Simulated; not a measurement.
# Quasiparticle gap of MgI2/MgI2 (1T bilayer)

Wanted: the gap of MgI2/MgI2 (1T bilayer) with a many-body correction, and the time that it takes.

Calculated with an electronic-structure code; PBE, then G0W0 on it, plane waves, PAW.

### Step 1. The structure

The cell holds 6 atoms: 2 Mg and 4 I. Its edges and angles: a = 4.210 Å, b = 4.210 Å, c = 47.000 Å, α = 90.0°, β = 90.0°, γ = 120.0°. It derives from I2Mg1. Regions: layer 1 (MgI2), 3 atoms (1 Mg and 2 I); layer 2 (MgI2), 3 atoms (1 Mg and 2 I). Vacuum lies along c.

Coordinates:

```cif
data_structure
_symmetry_space_group_name_H-M 'P 1'
_symmetry_Int_Tables_number 1
_cell_length_a 4.2100
_cell_length_b 4.2100
_cell_length_c 47.0000
_cell_angle_alpha 90.000
_cell_angle_beta 90.000
_cell_angle_gamma 120.000
_cell_volume 721.43
loop_
_atom_site_label
_atom_site_type_symbol
_atom_site_fract_x
_atom_site_fract_y
_atom_site_fract_z
_atom_site_occupancy
Mg1 Mg 0.00000 0.00000 0.43043 1
I2 I 0.33333 0.66667 0.46596 1
I3 I 0.66667 0.33333 0.39489 1
Mg4 Mg 0.00000 0.00000 0.56957 1
I5 I 0.66667 0.33333 0.60511 1
I6 I 0.33333 0.66667 0.53404 1
```

The start is a generated structure, not a measured one. At the settings of the band run the largest force is still 0.09 eV/Å. Spin-orbit coupling is left out unless a step names it. The default PAW set here is soft_2. Its files were made with PBE. The Coulomb interaction is cut off across the vacuum.

### Step 2. Relaxation

The structure is relaxed first.

This step: DFT, PBE-D3(BJ), plane waves, PAW.

The input, input.yaml:

```yaml
crystal:
  lattice:
    - [4.21, 0.0, 0.0]
    - [-2.105, 3.6459669499, 0.0]
    - [0.0, 0.0, 47.0]
  atoms:
    - { symbol: Mg, position: [0.0, 0.0, 0.4304255319] }
    - { symbol: I, position: [0.3333333333, 0.6666666667, 0.4659574468] }
    - { symbol: I, position: [0.6666666667, 0.3333333333, 0.3948936171] }
    - { symbol: Mg, position: [0.0, 0.0, 0.5695744681] }
    - { symbol: I, position: [0.6666666667, 0.3333333333, 0.6051063829] }
    - { symbol: I, position: [0.3333333333, 0.6666666667, 0.5340425532] }
  periodic: [true, true, false]
kpoints:
  mp_grid: { grid: [6, 6, 1] }
hamiltonian:
  xc: pbe
  dispersion: d3bj
scf:
  occupations: { method: fermi_dirac, width: 0.02 }
relax:
  f_tol: 0.01
  max_steps: 100
  cell: {}
```

Launch:

```sh
$ dft run input.yaml --threads 4 --pin off --max-ram 17510MiB --backend cpu --events-out ev --progress --plain --runs-dir out
```

Numbers of over 12 decimals in the logs are rounded to 6 here.

What it wrote:

```text
Engine: dft, aarch64-unknown-linux-gnu
Pseudopotentials: kind: paw
Pseudopotential: Mg, paw, valence charge 10, recommended cutoff 420 eV (normal), Mg.paw
Pseudopotential: I, paw, valence charge 17, recommended cutoff 420 eV (normal), I.paw
Functional definition: PBE
  parameter kappa = 0.804
  parameter beta = 0.066725
  exchange = pbe_x(kappa = kappa, mu = beta*pi^2/3)
  correlation = pbe_c(beta = beta)
Crystal: 6 atoms, lattice volume = 721.427 Å³
Basis set: ecut = 420 eV, 13939 PW (Γ), exchange–correlation on 60×60×640 points (8 copies of the dense FFT grid, shifted against one another)
Bands: 53, of which v1, the nominal top of the filled ones, is band 44 counted from 1 (43 counted from 0)
Symmetry: 12 space group operations
Space group: P-6m2 (ITA 187), of the structure as read, at distance tolerance 9.0e-5 Å
k-points: 7 of 36 (time reversal used)
Non-local potential: Mg, projectors of the file, l = 0: 3, l = 1: 2, l = 2: 1
Non-local potential: I, projectors of the file, l = 0: 2, l = 1: 2, l = 2: 2, l = 3: 2
PAW form: soft (Blöchl's): semilocal exchange-correlation on the pseudo side does not see the compensation charge
PAW one-centre angular grid: Mg, 110 points (default); XC on 64 Gauss nodes
PAW one-centre angular grid: I, 590 points (default); XC on 64 Gauss nodes
Initial density: superposition of atomic densities (neutral atoms: chi_scale 0, normalization atom), corrected by the library's trained network
Initial wavefunctions: pseudopotential atomic-orbital guess
Functional: x = pbe(κ = 0.804, μ = 0.219515), c = pbe(β = 0.066725)
SCF iter   1: F=—  HF=-33906.676252 eV  |F-HF|=—  |Δ(HF+E_count)|=         —  Δρ=6.22e-4  dr2=1.09e-2  ethr=1.77e-3  ⟨swp⟩=23.4  Hψ=2670  notcnv=0  defer=4
preconditioner: auto → Resta (q_TF=auto, 1.921 Å⁻¹)  ε∞=1.6  [insulator: Δε(μ)=2.900 eV  Ē_g=9.857 eV  σ=0.020 eV  W_gap=1.00  n_scr=106 (ndim 8)  ℏωp=7.8 eV  f_vac=0.710  D(μ)=0.00/eV (n_scr^D=0)  ε∞_Penn≈1.6  vacuum switching on, ρ_ref=7.0e-3 e/Å³]
SCF iter   2: F=—  HF=-33906.672351 eV  |F-HF|=—  |Δ(HF+E_count)|=   3.90e-3  Δρ=3.37e-4  dr2=2.73e-3  ethr=1.24e-5  ⟨swp⟩=6.0  Hψ=1120  notcnv=0  defer=25
SCF iter   3: F=—  HF=-33906.672142 eV  |F-HF|=—  |Δ(HF+E_count)|=   2.09e-4  Δρ=1.81e-4  dr2=2.88e-4  ethr=3.11e-6  ⟨swp⟩=3.0  Hψ=491  notcnv=0  defer=25
SCF iter   4: F=—  HF=-33906.672430 eV  |F-HF|=—  |Δ(HF+E_count)|=   2.88e-4  Δρ=6.77e-5  dr2=6.12e-5  ethr=3.28e-7  ⟨swp⟩=3.4  Hψ=672  notcnv=0  defer=25
SCF iter   5: F=—  HF=-33906.672297 eV  |F-HF|=—  |Δ(HF+E_count)|=   1.32e-4  Δρ=2.31e-5  dr2=2.90e-6  ethr=6.95e-8  ⟨swp⟩=2.9  Hψ=485  notcnv=0  defer=25
SCF iter   6: F=—  HF=-33906.672303 eV  |F-HF|=—  |Δ(HF+E_count)|=   5.71e-6  Δρ=6.10e-6  dr2=1.94e-7  ethr=3.29e-9  ⟨swp⟩=3.0  Hψ=674  notcnv=0  defer=25
SCF iter   7: F=-33906.672304 eV  HF=-33906.672303 eV  |F-HF|=2.04e-7  |Δ(HF+E_count)|=   1.50e-7  Δρ=1.53e-6  dr2=1.31e-8  ethr=1.14e-10  ⟨swp⟩=7.0  Hψ=1356  notcnv=0
SCF 1 converged in 7 iterations: F = -33906.672304 eV  dr2 = 1.31e-8
  greatest PAW one-centre occupation: 1.000 electrons in one spin orbital (limit 2), on the Mg atom at site 3 (counted from 0), in its partial waves of l = 0
relax step   1: F+E_penalty+E_count = -33906.67230356 eV  Δ(F+E_penalty+E_count) = +0.000e0 eV  max|allowed force component| = 1.489e0 eV/Å  Δτ_max = 0.0000 Å  P = -1.928 N/m  Ω = 721.427 Å³  fix = [c, alpha, beta]  reactions: c -0.000 N/m  (7 SCF iters, dr2 threshold 1.00e-7 eV, accepted)
[...]
relax step   2: F+E_penalty+E_count = -33906.95745030 eV  Δ(F+E_penalty+E_count) = -2.851e-1 eV  max|allowed force component| = 2.676e-1 eV/Å  Δτ_max = 0.1976 Å  P = -0.232 N/m  Ω = 719.055 Å³  energy of the carried Pulay correction = +5.706e-5 eV  fix = [c, alpha, beta]  reactions: c -0.000 N/m  (6 SCF iters, dr2 threshold 6.00e-7 eV, accepted)
[...]
relax step   3: F+E_penalty+E_count = -33907.07841898 eV  Δ(F+E_penalty+E_count) = -1.210e-1 eV  max|allowed force component| = 1.654e-1 eV/Å  Δτ_max = 0.1949 Å  P = -0.648 N/m  Ω = 706.702 Å³  energy of the carried Pulay correction = +3.572e-4 eV  fix = [c, alpha, beta]  reactions: c -0.000 N/m  (7 SCF iters, dr2 threshold 6.00e-7 eV, accepted)
[...]
relax step   4: F+E_penalty+E_count = -33907.12326492 eV  Δ(F+E_penalty+E_count) = -4.485e-2 eV  max|allowed force component| = 1.836e-1 eV/Å  Δτ_max = 0.1459 Å  P = -0.235 N/m  Ω = 693.537 Å³  energy of the carried Pulay correction = +6.828e-4 eV  fix = [c, alpha, beta]  reactions: c -0.000 N/m  (7 SCF iters, dr2 threshold 6.00e-7 eV, accepted)
[...]
relax step   5: F+E_penalty+E_count = -33907.14332875 eV  Δ(F+E_penalty+E_count) = -2.006e-2 eV  max|allowed force component| = 2.414e-2 eV/Å  Δτ_max = 0.1344 Å  P = +0.049 N/m  Ω = 693.511 Å³  energy of the carried Pulay correction = +6.835e-4 eV  fix = [c, alpha, beta]  reactions: c +0.000 N/m  (7 SCF iters, dr2 threshold 6.00e-7 eV, accepted)
[...]
relax step   6: F+E_penalty+E_count = -33907.14401473 eV  Δ(F+E_penalty+E_count) = -6.860e-4 eV  max|allowed force component| = 1.971e-3 eV/Å  Δτ_max = 0.0285 Å  P = -0.024 N/m  Ω = 693.377 Å³  energy of the carried Pulay correction = +6.868e-4 eV  fix = [c, alpha, beta]  reactions: c -0.000 N/m  (7 SCF iters, dr2 threshold 3.64e-8 eV, accepted)
[...]
relax step   7: F+E_penalty+E_count = -33907.14331094 eV  Δ(F+E_penalty+E_count) = +7.038e-4 eV  max|allowed force component| = 2.001e-3 eV/Å  Δτ_max = 0.0000 Å  P = -0.023 N/m  Ω = 693.377 Å³  fix = [c, alpha, beta]  reactions: c -0.000 N/m  stress off target by 2.31e-2 N/m on what of the cell is left free  SCF on the basis re-selected at this cell (its energy is not comparable with the rows above)  (6 SCF iters)
basis re-selected at this cell: Δ(F+E_penalty+E_count) = +7.038e-4 eV, ΔP = +0.001 N/m vs the last step (what re-selecting the basis moved, of the pressure what is left beyond the Pulay correction that the steps carried, after the strain that the cell walked since its last selection, with what the two solves' SCF thresholds leave and, on support functions, any second-order correction that the steps lacked; it is no m [...]
SCF converged after 6 iterations
Free energy (F): -33907.143311 eV
Harris-Foulkes:  -33907.143311 eV  (|F-HF|=5.09e-11)
Internal energy: -33907.143311 eV  (E = F + TS)
E sigma→0 (E₀):  -33907.143311 eV
Fermi energy:    -4.566673 eV
--- Per-component energies (eV) ---
  E_band       = -3232.254337
  E_kinetic    = 907.985531
  E_local      = -348100.646777  (includes V_loc(G=0)·N_el)
  E_nonlocal   = -171.195809
  E_hartree    = 173224.352667
  E_xc         = -570.461976
  E_vxc        = -589.521972  (∫ρ·V_xc dr)
  E_paw        = -19852.630879  (= ΣΔE_a)
  E_vpaw       = -1727.579972  (= ΣTr[D̂ρ^β])
  E_aug_tail   = -0.000071  (compensation charges beyond the density's cutoff)
  E_ewald      = 160657.016040
  E_disp       = -1.562037  (pairwise vdW)
  E_smearing   = -0.000000  (= −TS)
  E_closure    = -0.000000  (closes the sum)
  Σ components = -33907.143311   (vs F -33907.143311, Δ=0.00e0)
--- Forces (eV/Å), atoms counted from 1 ---
  atom   1  Mg     0.00000000    -0.00000000    -0.00200094
  atom   2  I      0.00000000    -0.00000000    -0.00171299
  atom   3  I     -0.00000000     0.00000000    -0.00044880
  atom   4  Mg     0.00000000    -0.00000000     0.00200094
  atom   5  I     -0.00000000     0.00000000     0.00044880
  atom   6  I      0.00000000    -0.00000000     0.00171299
  max |Σ_I F_I| component: 6.51e-19 eV/Å
--- 2D stress c σ (N/m, compression-positive) ---
       -0.023127       0.000000       0.000000
        0.000000      -0.023127       0.000000
        0.000000       0.000000       0.000000
  P = ½ c Tr σ = -0.0231 N/m
--- Relaxed structure (6 steps of the walk, 6 accepted, 1 SCFs on fresh bases) ---
  F+E_penalty+E_count = -33907.14331094 eV   max|allowed force component| = 2.001e-3 eV/Å   (the final SCF, on the basis selected at the relaxed cell)
  cell:  # Å, volume = 693.3771 Å³
    - [4.127343, 0.0, 0.0]
    - [-2.063671, 3.574384, 0.0]
    - [0.0, 0.0, 47.0]
  atoms:
    - { symbol: Mg, position: [0, 0, 0.420163] }
    - { symbol: I, position: [0.333333, 0.666667, 0.455924] }
    - { symbol: I, position: [0.666667, 0.333333, 0.384371] }
    - { symbol: Mg, position: [0, 0, 0.579837] }
    - { symbol: I, position: [0.666667, 0.333333, 0.615629] }
    - { symbol: I, position: [0.333333, 0.666667, 0.544076] }
```

Elapsed: 40 s, on 4 threads of Arm Neoverse V1, shared host; peak memory 1.1 GiB; 2.6 min of CPU time.

Step by step:

```
step  energy less that of the first step (eV)  largest force component (eV/Å)  volume (Å³)
   1                                   0.0000                          1.4894       721.43
   2                                  -0.2851                          0.2676       719.05
   3                                  -0.4061                          0.1654       706.70
   4                                  -0.4510                          0.1836       693.54
   5                                  -0.4710                          0.0241       693.51
   6                                  -0.4717                          0.0020       693.38
  7*                                  -0.4710                          0.0020       693.38
```

Relaxation steps marked * repeat the geometry before them on a plane-wave basis chosen anew for their cell, so energy and pressure can jump there.

Forces are held to the 12 operations that the run works with; a distortion that breaks them can't arise in this run.

```
cell as run  before  after  change
      a (Å)   4.210  4.127  -2.0 %
      b (Å)   4.210  4.127  -2.0 %
```

The atoms that moved most (Å, along periodic axes as changes of fractional coordinates times the final cell, across vacuum about the mean position):

```
atom     dx     dy      dz  length
  I3  0.000  0.000  -0.495   0.495
  I5  0.000  0.000   0.495   0.495
 Mg1  0.000  0.000  -0.482   0.482
 Mg4  0.000  0.000   0.482   0.482
  I6  0.000  0.000   0.472   0.472
  I2  0.000  0.000  -0.472   0.472
```

The relaxed structure:

```xyz
6
Lattice="4.1273 0.0000 0.0000 -2.0637 3.5744 0.0000 0.0000 0.0000 47.0000" Properties=species:S:1:pos:R:3
Mg    0.0000    0.0000   19.7476
I     0.0000    2.3829   21.4284
I     2.0637    1.1915   18.0655
Mg    0.0000    0.0000   27.2524
I     2.0637    1.1915   28.9345
I     0.0000    2.3829   25.5716
```

### Step 3. Bands along the symmetry lines

Levels along a band path and on the mesh show where this functional puts the band edges.

This step: DFT, PBE, plane waves, PAW.

The cell differs from the one that the last finished run ended in (c 47.000 → 44.900 Å).

The input, input.yaml:

```yaml
crystal:
  lattice:
    - [4.1273425794, 0.0, 0.0]
    - [-2.0636712897, 3.5743835239, 0.0]
    - [0.0, 0.0, 44.9]
  atoms:
    - { symbol: Mg, position: [0.0, 0.0, 0.4164287295] }
    - { symbol: I, position: [0.3333333333, 0.6666666667, 0.4538628034] }
    - { symbol: I, position: [0.6666666667, 0.3333333333, 0.3789632776] }
    - { symbol: Mg, position: [0.0, 0.0, 0.5835712705] }
    - { symbol: I, position: [0.6666666667, 0.3333333333, 0.6210367224] }
    - { symbol: I, position: [0.3333333333, 0.6666666667, 0.5461371966] }
  periodic: [true, true, false]
kpoints:
  mp_grid: { grid: [6, 6, 1] }
  band_path:
    path:
      - [0, 0, 0]
      - [0.5, 0, 0]
      - [0.3333333333333, 0.3333333333333, 0]
      - [0, 0, 0]
    npoints: 10
hamiltonian:
  xc: pbe
scf:
  occupations: { method: fermi_dirac, width: 0.02 }
  n_extra_bands: 6
output:
  eigenvalues: true
  forces: true
  stress: true
  write_density: true
  write_potential: true
  elf: true
  volumetric_format: npy
```

What it wrote:

```text
[...]
Crystal: 6 atoms, lattice volume = 662.396 Å³
Basis set: ecut = 420 eV, 12787 PW (Γ), exchange–correlation on 60×60×640 points (8 copies of the dense FFT grid, shifted against one another)
Bands: 50, of which v1, the nominal top of the filled ones, is band 44 counted from 1 (43 counted from 0)
Symmetry: 12 space group operations
[...]
k-points: 7 of 36 (time reversal used)
[...]
SCF iter   1: F=—  HF=-33905.584336 eV  |F-HF|=—  |Δ(HF+E_count)|=         —  Δρ=5.52e-4  dr2=5.57e-3  ethr=1.77e-3  ⟨swp⟩=22.7  Hψ=2417  notcnv=0
[...]
SCF iter   6: F=-33905.581259 eV  HF=-33905.581259 eV  |F-HF|=5.21e-7  |Δ(HF+E_count)|=   3.53e-6  Δρ=2.90e-6  dr2=5.47e-8  ethr=1.14e-10  ⟨swp⟩=25.7  Hψ=3557  notcnv=0
SCF 1 converged in 6 iterations: F = -33905.581259 eV  dr2 = 5.47e-8
[...]
NSCF: frozen V_eff on 31 k-points
WARN: The input density's exchange-correlation potential varies sharply where the density is thin. Do not read a vacuum level from v_tot or v_xc, or from such a field of the output density. On a cell that repeats whose density bears no net charge and no dipole along the vacuum's axis use v_es (v_loc + v_h of the components); under efield.dipole_correction with no amplitude use v_es + v_field, which holds any external [...]
SCF converged after 6 iterations
Free energy (F): -33905.581259 eV
[...]
Internal energy: -33905.581259 eV  (E = F + TS)
E sigma→0 (E₀):  -33905.581259 eV
Fermi energy:    -4.566605 eV
[...]
--- Forces (eV/Å), atoms counted from 1 ---
  atom   1  Mg     0.00000000     0.00000000    -0.01789231
  atom   2  I      0.00000000     0.00000000     0.01398031
  atom   3  I     -0.00000000    -0.00000000    -0.09281540
  atom   4  Mg    -0.00000000     0.00000000     0.01789231
  atom   5  I     -0.00000000    -0.00000000     0.09281540
  atom   6  I     -0.00000000     0.00000000    -0.01398031
  max |Σ_I F_I| component: 2.43e-17 eV/Å
--- 2D stress c σ (N/m, compression-positive) ---
        1.824803       0.000000       0.000000
        0.000000       1.824803       0.000000
        0.000000       0.000000       0.000000
  P = ½ c Tr σ = 1.8248 N/m
--- Band table (eV; the first three rows and the last of 7) ---
  k-point 0: bands = [... 40 lower, -6.3600, -6.3600, -6.3265, -6.3265, -2.3752, -1.9879 (-1.9879°), -1.4325 (-1.4325°), -1.3437 (-1.3437°), ... 2 higher]
  k-point 1: bands = [... 40 lower, -6.8980, -6.7168, -6.4573, -6.4191, -1.6746, -1.4574 (-1.4574°), -0.8951 (-0.8951°), -0.7010 (-0.7011°), ... 2 higher]
  k-point 2: bands = [... 40 lower, -7.1577, -6.7701, -6.7163, -6.6735, -2.3228, -2.1833, -1.0221, -0.6789 (-0.6789°), ... 2 higher]
  k-point 6: bands = [... 40 lower, -7.4390, -7.1954, -7.1440, -6.9081, -2.0621, -1.7986, -0.3062, -0.1533, ... 2 higher]
  ° read free of the cell's end (the report's vacuum.weakly_bound_levels)
```

Run time: 22 s. Hardware: 4 threads; peak memory 1.5 GiB.

Numbers from this step:

```yaml
filled_bands: 44
gap: 3.524 eV
valence_top_at: Γ
conduction_bottom_at: M
least_direct_gap: 3.951 eV
cell_height: 44.90 Å
thickness_between_outer_atoms: 10.87 Å
ionisation_potential_top_face: 6.327 eV
electron_affinity_top_face: 2.803 eV
```

Over mesh and path the gap is 3.524 eV, from k = Γ to k = (0.500, 0.000, 0.000). The least direct gap found is 3.951 eV, at k = Γ. The program's warnings for this run: xc potential rough in thin density.

The electronic bands at the labelled points (eV, zero at the top of the highest nominally filled band):

```
  point  band 41  band 42  band 43  band 44  band 45  band 46  band 47  band 48
      Γ    -0.03    -0.03     0.00     0.00     3.95     4.34     4.89     4.98
halfway    -0.80    -0.40    -0.26    -0.22     4.48     4.58     5.39     5.70
      M    -0.94    -0.59    -0.52    -0.48     3.52     3.71     5.30     5.40
halfway    -0.99    -0.83    -0.82    -0.53     4.04     4.29     5.95     6.06
      K    -1.11    -0.87    -0.82    -0.58     4.26     4.53     6.02     6.17
halfway    -0.82    -0.70    -0.58    -0.32     4.75     4.88     5.82     6.04
      Γ    -0.03    -0.03     0.00     0.00     3.95     4.34     4.89     4.98
```

ELF in the ca plane at fractional y = 0.000, with atoms of Mg within 0.2 Å of it. It is the smooth field of the valence electrons, not physical close to the nuclei.

Ten even steps from '0' (0.00) to '9' (0.75), each cell a mean:
```
00000000000000000000110445301100000000000101
00000000000000000112331132023321000000123330
00000000000000012457775200267765310002467774
00000000000000135789998412589998630015899997
00000000000000247999998522699999840027999997
00000000000000257999998412699999840027999997
00000000000000136899998522699999730026999997
00000000000000013678887311489887520014688986
00000000000000001234553011145543100001245552
00000000000000000001210354202110000000011210
00000000000000000000001534400000000000000002
```
Columns run along c (16.0 Å, from fractional 0.22 to 0.58 of the cell), rows up along a (4.1 Å). Atoms in or near the plane, at fractional coordinates: Mg at (0.42, 0.00).

Valence density in the ca plane at fractional y = 0.000, with atoms of Mg within 0.2 Å of it. It is the smooth field of the valence electrons, not physical close to the nuclei.

Ten steps, logarithmic in the rise over the least value, from '0' (0 e/Å³) to '9' (22 e/Å³), each cell a mean:
```
00000000000000000000001588400000000000000001
00000000000000000000000243100000000000000000
00000000000000000000110000011100000000000110
00000000000000000011111000011110000000011111
00000000000000000011111000011111000000111111
00000000000000000011211000111211000000112211
00000000000000000011111000011111000000011111
00000000000000000001111000011110000000001110
00000000000000000000000111000000000000000000
00000000000000000000000476200000000000000001
00000000000000000000001799500000000000000002
```
Columns run along c (16.0 Å, from fractional 0.22 to 0.58 of the cell), rows up along a (4.1 Å). Atoms in or near the plane, at fractional coordinates: Mg at (0.42, 0.00).

[end of part 1 of 2]

[Paths, hosts, dates, memory and timing lines, banners, echoed tables and standing remarks are left out of the program output.]

[Logs are printed without paths, hosts, clocks, repeated set-up lines and the standing remarks that a program may print on its own settings, such as how far it seeks lower states.]

[Runs of the session that timed out or met a known fault of the program may be left out.]

[Cells called generated may have been cut or substituted from an entry of the Crystallography Open Database or the Materials Project.]

[Hosts, paths, dates, database ids (printed as entryN), source tags and the programs' standing remarks are cut or masked in the printed files.]
